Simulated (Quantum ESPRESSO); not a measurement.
# ordered Ga(1-x)Al(x)N in the cubic cell, stepped through the share x of Al, part 4 of 7

Wanted: a table for ordered Ga(1-x)Al(x)N in the cubic cell against the share x of Al, and what can be fitted to it.

Quantum ESPRESSO 7.5; plane-wave DFT, PBE, GBRV ultrasoft pseudopotentials.

So far. Step 2 (Variable-cell relaxation, 0):  The last row is no step: it is a fresh SCF in the final cell with a new plane-wave basis, +0 meV from the row before.

**5. Relaxing cell and ions, 0.25**

System of this step: Ga(1-x)Al(x)N, x = 1/4, cubic cell. The structure is cubic, space group P-43m (No. 215). Conventional cell: a = 4.513 Å, b = 4.513 Å, c = 4.513 Å, α = 90.00°, β = 90.00°, γ = 90.00°. Al has 4 N at 1.95 Å nearest. Ga has 4 N at 1.95 Å nearest. Nearest to N lie 1 Al at 1.95 Å and 3 Ga at 1.95 Å. Farther neighbours and most contacts between anions are not listed.

File m1.relax.in:

```
&control
  prefix = 'm1.relax'
  outdir = './out'
  pseudo_dir = './pseudo'
  nstep = 60
  forc_conv_thr = 0.0004
  calculation = 'vc-relax'
/
&system
  ibrav = 0
  nat = 8
  ntyp = 3
  ecutwfc = 50
  ecutrho = 250
  occupations = 'fixed'
/
&electrons
  conv_thr = 1e-10
  mixing_beta = 0.6
  electron_maxstep = 120
/
&ions
/
&cell
  cell_dofree = 'xyz'
  press_conv_thr = 0.3
/
ATOMIC_SPECIES
  Al  26.9815  al_pbe_v1.uspp.F.UPF
  Ga  69.7230  ga_pbe_v1.4.uspp.F.UPF
  N   14.0070  n_pbe_v1.2.uspp.F.UPF
CELL_PARAMETERS angstrom
  4.51250000000000 0.00000000000000 0.00000000000000
  0.00000000000000 4.51250000000000 0.00000000000000
  0.00000000000000 0.00000000000000 4.51250000000000
ATOMIC_POSITIONS crystal
  Al  0.000000000000 0.000000000000 0.000000000000
  Ga  0.500000000000 0.500000000000 0.000000000000
  Ga  0.500000000000 0.000000000000 0.500000000000
  Ga  0.000000000000 0.500000000000 0.500000000000
  N   0.250000000000 0.250000000000 0.250000000000
  N   0.750000000000 0.750000000000 0.250000000000
  N   0.750000000000 0.250000000000 0.750000000000
  N   0.250000000000 0.750000000000 0.750000000000
K_POINTS automatic
  4 4 4 0 0 0
```

The run is started by

```console
$ OMP_NUM_THREADS=1 mpirun -n 4 pw.x -nk 4 -in m1.relax.in > m1.relax.out
```

The program printed:

```text
[banner, memory and clock lines left out]
Program PWSCF v.7.5 starts
[...]
Message from routine setup:
[...]
number of electrons       =        80.00
     number of Kohn-Sham states=           40
     kinetic-energy cutoff     =      50.0000  Ry
     charge density cutoff     =     250.0000  Ry
[...]
number of k points=    10
[...]
Dense  grid:    41395 G-vectors     FFT dimensions: (  45,  45,  45)
[...]
Starting wfcs are   56 randomized atomic wfcs
[...]
estimated scf accuracy    <      12.80404038 Ry
[...]
estimated scf accuracy    <       7.05118693 Ry
[...]
estimated scf accuracy    <       0.27501510 Ry
[...]
estimated scf accuracy    <       0.02516425 Ry
[...]
estimated scf accuracy    <       0.00254662 Ry
[...]
estimated scf accuracy    <       0.00136043 Ry
[...]
estimated scf accuracy    <       0.00015210 Ry
[...]
estimated scf accuracy    <       0.00000518 Ry
[...]
estimated scf accuracy    <       0.00000076 Ry
[...]
estimated scf accuracy    <          6.4E-09 Ry
[...]
estimated scf accuracy    <          6.1E-09 Ry
[...]
estimated scf accuracy    <          5.0E-10 Ry
[...]
highest occupied level (ev):     9.5654
!    total energy              =   -1333.69084514 Ry
     estimated scf accuracy    <          1.1E-11 Ry
[...]
one-electron contribution =   -1116.30499898 Ry
     hartree contribution      =     599.47842812 Ry
     xc contribution           =    -172.00797071 Ry
     ewald contribution        =    -644.85630357 Ry
     convergence has been achieved in  13 iterations
[...]
Total force =     0.077654     Total SCF correction =     0.000000
[...]
estimated scf accuracy    <       0.00148437 Ry
[...]
estimated scf accuracy    <       0.00016776 Ry
[...]
estimated scf accuracy    <       0.00000442 Ry
[...]
estimated scf accuracy    <       0.00000048 Ry
[...]
estimated scf accuracy    <       0.00000008 Ry
[...]
estimated scf accuracy    <          8.4E-09 Ry
[...]
estimated scf accuracy    <          2.5E-09 Ry
[...]
estimated scf accuracy    <          2.7E-10 Ry
[...]
highest occupied level (ev):     9.5176
!    total energy              =   -1333.69555070 Ry
     estimated scf accuracy    <          1.3E-11 Ry
[...]
one-electron contribution =   -1113.83029406 Ry
     hartree contribution      =     598.12691088 Ry
     xc contribution           =    -171.99814798 Ry
     ewald contribution        =    -645.99401954 Ry
     convergence has been achieved in   9 iterations
[...]
Total force =     0.043185     Total SCF correction =     0.000003
[...]
estimated scf accuracy    <       0.00196452 Ry
[...]
estimated scf accuracy    <       0.00022229 Ry
[...]
estimated scf accuracy    <       0.00000640 Ry
[...]
estimated scf accuracy    <       0.00000065 Ry
[...]
estimated scf accuracy    <       0.00000010 Ry
[...]
estimated scf accuracy    <       0.00000002 Ry
[...]
estimated scf accuracy    <          3.3E-09 Ry
[...]
estimated scf accuracy    <          4.5E-10 Ry
[...]
highest occupied level (ev):     9.5047
!    total energy              =   -1333.69755317 Ry
     estimated scf accuracy    <          8.6E-12 Ry
[...]
one-electron contribution =   -1110.10202772 Ry
     hartree contribution      =     596.26146900 Ry
     xc contribution           =    -172.00350049 Ry
     ewald contribution        =    -647.85349396 Ry
     convergence has been achieved in   9 iterations
[...]
Total force =     0.003121     Total SCF correction =     0.000001
[...]
estimated scf accuracy    <       0.00001075 Ry
[...]
estimated scf accuracy    <       0.00000115 Ry
[...]
estimated scf accuracy    <       0.00000003 Ry
[...]
estimated scf accuracy    <          3.6E-09 Ry
[...]
estimated scf accuracy    <          5.9E-10 Ry
[...]
estimated scf accuracy    <          7.1E-11 Ry
[...]
estimated scf accuracy    <          2.2E-11 Ry
[...]
highest occupied level (ev):     9.4983
!    total energy              =   -1333.69756350 Ry
     estimated scf accuracy    <          1.5E-12 Ry
[...]
one-electron contribution =   -1109.94329483 Ry
     hartree contribution      =     596.16599599 Ry
     xc contribution           =    -172.00197370 Ry
     ewald contribution        =    -647.91829095 Ry
     convergence has been achieved in   8 iterations
[...]
Total force =     0.000099     Total SCF correction =     0.000004
[...]
number of electrons       =        80.00
     number of Kohn-Sham states=           40
     kinetic-energy cutoff     =      50.0000  Ry
     charge density cutoff     =     250.0000  Ry
[...]
number of k points=    10
[...]
Dense  grid:    41395 G-vectors     FFT dimensions: (  45,  45,  45)
[...]
Starting wfcs are   56 randomized atomic wfcs
[...]
estimated scf accuracy    <      14.89486038 Ry
[...]
estimated scf accuracy    <       9.38695401 Ry
[...]
estimated scf accuracy    <       0.46020339 Ry
[...]
estimated scf accuracy    <       0.07121544 Ry
[...]
estimated scf accuracy    <       0.00474600 Ry
[...]
estimated scf accuracy    <       0.00255208 Ry
[...]
estimated scf accuracy    <       0.00028263 Ry
[...]
estimated scf accuracy    <       0.00000219 Ry
[...]
estimated scf accuracy    <       0.00000447 Ry
[...]
estimated scf accuracy    <       0.00000029 Ry
[...]
estimated scf accuracy    <       0.00000006 Ry
[...]
estimated scf accuracy    <       0.00000004 Ry
[...]
estimated scf accuracy    <          5.0E-11 Ry
[...]
estimated scf accuracy    <          1.4E-09 Ry
[...]
estimated scf accuracy    <          7.9E-11 Ry
[...]
estimated scf accuracy    <          3.4E-11 Ry
[...]
highest occupied level (ev):     9.4983
!    total energy              =   -1333.69756350 Ry
     estimated scf accuracy    <          2.2E-12 Ry
[...]
one-electron contribution =   -1109.94328650 Ry
     hartree contribution      =     596.16598712 Ry
     xc contribution           =    -172.00197316 Ry
     ewald contribution        =    -647.91829095 Ry
     convergence has been achieved in  17 iterations
[...]
Total force =     0.000099     Total SCF correction =     0.000001
[...]
```

The job ended after 59 s (4 MPI ranks of Arm Neoverse V1, shared host; peak memory 0.45 GiB).

The steps of the relaxation:

```
step  energy less that of the first step (eV)  largest force (eV/Å)  volume (Å³)
   1                                   0.0000                0.9983        91.89
   2                                  -0.0640                0.5552        91.99
   3                                  -0.0913                0.0401        91.85
   4                                  -0.0914                0.0013        91.87
   5                                  -0.0914                0.0013        91.87
```

```
conventional cell, symmetrised  before  after  change
                         a (Å)   4.513  4.512  -0.0 %
                         b (Å)   4.513  4.512  -0.0 %
                         c (Å)   4.513  4.512  -0.0 %
              volume (Å³/atom)   11.49  11.48  -0.0 %
```

The atoms that moved most (Å, as changes of fractional coordinates times the final cell):

```
atom      dx      dy      dz  length
  N5  -0.026  -0.026  -0.026   0.045
  N8  -0.026   0.026   0.026   0.045
  N6   0.026   0.026  -0.026   0.045
  N7   0.026  -0.026   0.026   0.045
```

Final coordinates:

```cif
data_structure
_symmetry_space_group_name_H-M 'P 1'
_symmetry_Int_Tables_number 1
_cell_length_a 4.5123
_cell_length_b 4.5123
_cell_length_c 4.5123
_cell_angle_alpha 90.000
_cell_angle_beta 90.000
_cell_angle_gamma 90.000
_cell_volume 91.87
loop_
_atom_site_label
_atom_site_type_symbol
_atom_site_fract_x
_atom_site_fract_y
_atom_site_fract_z
_atom_site_occupancy
Al1 Al 0.00000 0.00000 0.00000 1
Ga2 Ga 0.50000 0.50000 0.00000 1
Ga3 Ga 0.50000 0.00000 0.50000 1
Ga4 Ga 0.00000 0.50000 0.50000 1
N5 N 0.24426 0.24426 0.24426 1
N6 N 0.75574 0.75574 0.24426 1
N7 N 0.75574 0.24426 0.75574 1
N8 N 0.24426 0.75574 0.75574 1
```

 The last row is no step: it is a fresh SCF in the final cell with a new plane-wave basis, +0 meV from the row before.

This step gave:

| Quantity | Value |
| --- | --- |
| free energy | -18145.8798 eV |
| valence top, on the run's zero | 9.498 eV |

**6. Ground state, 0.25**

File m1.scf.in:

```
&control
  prefix = 'm1.scf'
  outdir = './out'
  pseudo_dir = './pseudo'
  calculation = 'scf'
  tprnfor = .true.
/
&system
  ibrav = 0
  nat = 8
  ntyp = 3
  ecutwfc = 40
  ecutrho = 200
  occupations = 'fixed'
  nbnd = 44
/
&electrons
  conv_thr = 1e-09
  mixing_beta = 0.6
  electron_maxstep = 120
/
ATOMIC_SPECIES
  Al  26.9815  al_pbe_v1.uspp.F.UPF
  Ga  69.7230  ga_pbe_v1.4.uspp.F.UPF
  N   14.0070  n_pbe_v1.2.uspp.F.UPF
CELL_PARAMETERS angstrom
  4.51226725900000 0.00000000000000 0.00000000000000
  0.00000000000000 4.51226725900000 0.00000000000000
  0.00000000000000 0.00000000000000 4.51226725900000
ATOMIC_POSITIONS crystal
  Al  0.000000000000 0.000000000000 0.000000000000
  Ga  0.500000000000 0.500000000000 0.000000000000
  Ga  0.500000000000 0.000000000000 0.500000000000
  Ga  0.000000000000 0.500000000000 0.500000000000
  N   0.244255684600 0.244255684600 0.244255684600
  N   0.755744315400 0.755744315400 0.244255684600
  N   0.755744315400 0.244255684600 0.755744315400
  N   0.244255684600 0.755744315400 0.755744315400
K_POINTS automatic
  6 6 6 0 0 0
```

The run is started by

```console
$ OMP_NUM_THREADS=1 mpirun -n 4 pw.x -nk 4 -in m1.scf.in > m1.scf.out
```

The program printed:

```text
[banner, memory and clock lines left out]
Program PWSCF v.7.5 starts
[...]
Message from routine setup:
[...]
number of electrons       =        80.00
     number of Kohn-Sham states=           44
     kinetic-energy cutoff     =      40.0000  Ry
     charge density cutoff     =     200.0000  Ry
[...]
number of k points=    20
[...]
Dense  grid:    29423 G-vectors     FFT dimensions: (  40,  40,  40)
[...]
Starting wfcs are   56 randomized atomic wfcs
[...]
estimated scf accuracy    <      13.20434785 Ry
[...]
estimated scf accuracy    <       7.74219940 Ry
[...]
estimated scf accuracy    <       0.29979752 Ry
[...]
estimated scf accuracy    <       0.04921953 Ry
[...]
estimated scf accuracy    <       0.00447126 Ry
[...]
estimated scf accuracy    <       0.00107653 Ry
[...]
estimated scf accuracy    <       0.00016949 Ry
[...]
estimated scf accuracy    <       0.00000259 Ry
[...]
estimated scf accuracy    <       0.00000061 Ry
[...]
estimated scf accuracy    <       0.00000011 Ry
[...]
estimated scf accuracy    <          1.0E-09 Ry
[...]
highest occupied, lowest unoccupied level (ev):     9.4985   11.6532
!    total energy              =   -1333.68886809 Ry
     estimated scf accuracy    <          4.1E-10 Ry
[...]
one-electron contribution =   -1109.94780774 Ry
     hartree contribution      =     596.18175967 Ry
     xc contribution           =    -172.00452900 Ry
     ewald contribution        =    -647.91829102 Ry
     convergence has been achieved in  12 iterations
[...]
Total force =     0.000129     Total SCF correction =     0.000023
[...]
```

Run time: 16 s. Hardware: 4 MPI ranks; peak memory 0.39 GiB.

Numbers from this step:

```
free energy                          : -18145.7615 eV
valence top, on the run's zero       : 9.499 eV
conduction bottom, on the run's zero : 11.65 eV
gap by band count                    : 2.155 eV
```

**7. Complex band structure, 0.25**

File m1.cbs.in:

```
&inputcond
  outdir = './out'
  prefixl = 'm1.scf'
  band_file = 'm1.cbs'
  ikind = 0
  ewind = 4.0
  epsproj = 1e-05
  nz1 = 7
  energy0 = 5.6
  denergy = -0.2
/
3
  0.00000000 0.00000000 1.00000000
  0.50000000 0.00000000 1.00000000
  0.50000000 0.50000000 1.00000000
34
```

The run is started by

```console
$ OMP_NUM_THREADS=1 mpirun -n 4 pwcond.x -in m1.cbs.in > m1.cbs.out
```

The program printed:

```text
[banner, memory and clock lines left out]
Program PWCOND v.7.5 starts

          URL

     ./out/m1.scf.save/

     IMPORTANT: XC functional enforced from input :
     Exchange-correlation= PBE
                           (   1   4   3   4   0   0   0)
     Any further DFT definition will be discarded
     Please, verify this is what you really want

     Check: negative core charge=   -0.000001
     Reading collected, re-writing distributed wavefunctions

===== INPUT FILE containing the left lead =====

     GEOMETRY:

     lattice parameter (alat)  =       8.5269  a.u.
[...]
0.3697865  -0.0000000  -1.0000000
   0.4435694   0.0000000  -1.0000000
   0.4471669  -0.0000000  -1.0000000
   0.4664058  -0.0000000  -1.0000000
 Left moving states:
   k1(2pi/a)   k2(2pi/a)   E-Ef (eV)
  -0.3697890   0.0000000  -1.0000000
  -0.4435628  -0.0000000  -1.0000000
  -0.4471692   0.0000000  -1.0000000
  -0.4664036   0.0000000  -1.0000000

Note: The following floating-point exceptions are signalling: IEEE_UNDERFLOW_FLAG
Note: The following floating-point exceptions are signalling: IEEE_UNDERFLOW_FLAG
Note: The following floating-point exceptions are signalling: IEEE_UNDERFLOW_FLAG
Note: The following floating-point exceptions are signalling: IEEE_UNDERFLOW_FLAG
```

Run time: 5.2 min. Hardware: 4 MPI ranks; peak memory 0.39 GiB.

K across = (0, 0) in the cell's reciprocal vectors; values within 0.0025 1/Å of each other count once, columns are sorted by size at each energy, a dash where no further value was kept. Im kz of the slowest decaying states against energy, zero at the highest filled level of the SCF mesh:

```
energy (eV)  decay 1 (Å⁻¹)  decay 2 (Å⁻¹)  decay 3 (Å⁻¹)
      -1.00           0.36          0.398          0.466
      -0.80          0.369          0.416          0.487
      -0.60          0.375          0.431          0.504
      -0.40          0.378          0.444          0.519
      -0.20          0.378          0.456          0.532
       0.00          0.013          0.023          0.373
       0.20          0.098          0.249          0.357
       0.40          0.131          0.346           0.48
       0.60           0.15          0.376          0.485
       0.80          0.161          0.399          0.489
       1.00          0.166          0.416          0.492
       1.20          0.165          0.411          0.446
       1.40          0.158          0.381          0.495
       1.60          0.145          0.363          0.495
       1.80          0.123          0.346          0.494
       2.00          0.085          0.328          0.486
       2.20          0.308          0.453           0.49
       2.40          0.286          0.417          0.487
       2.60           0.26          0.377          0.482
       2.80          0.231          0.332          0.477
       3.00          0.195          0.278          0.471
       3.20          0.147          0.209          0.464
       3.40          0.068          0.097          0.455
       3.60          0.446          0.544          0.692
       3.80          0.436          0.535          0.699
       4.00          0.425          0.525          0.706
       4.20          0.412          0.513          0.711
       4.40          0.398            0.5          0.716
       4.60          0.383          0.486           0.72
       4.80          0.022          0.365          0.469
       5.00           0.11          0.346          0.449
       5.20          0.162          0.323          0.427
       5.40          0.195          0.298            0.4
       5.60          0.219          0.269          0.367
```

(Part 4 of 7 ends here.)

[Logs are printed without paths, hosts, clocks, repeated set-up lines and the standing remarks that a program may print on its own settings, such as how far it seeks lower states.]

[Hosts, paths, dates, database ids (printed as entryN), source tags and the programs' standing remarks are cut or masked in the printed files.]

[Maps of the electrostatic potential energy from the unnamed code leave out the sawtooth potential of an applied field or a dipole correction, so their vacuum need not be flat; planar profiles and work functions include it.]
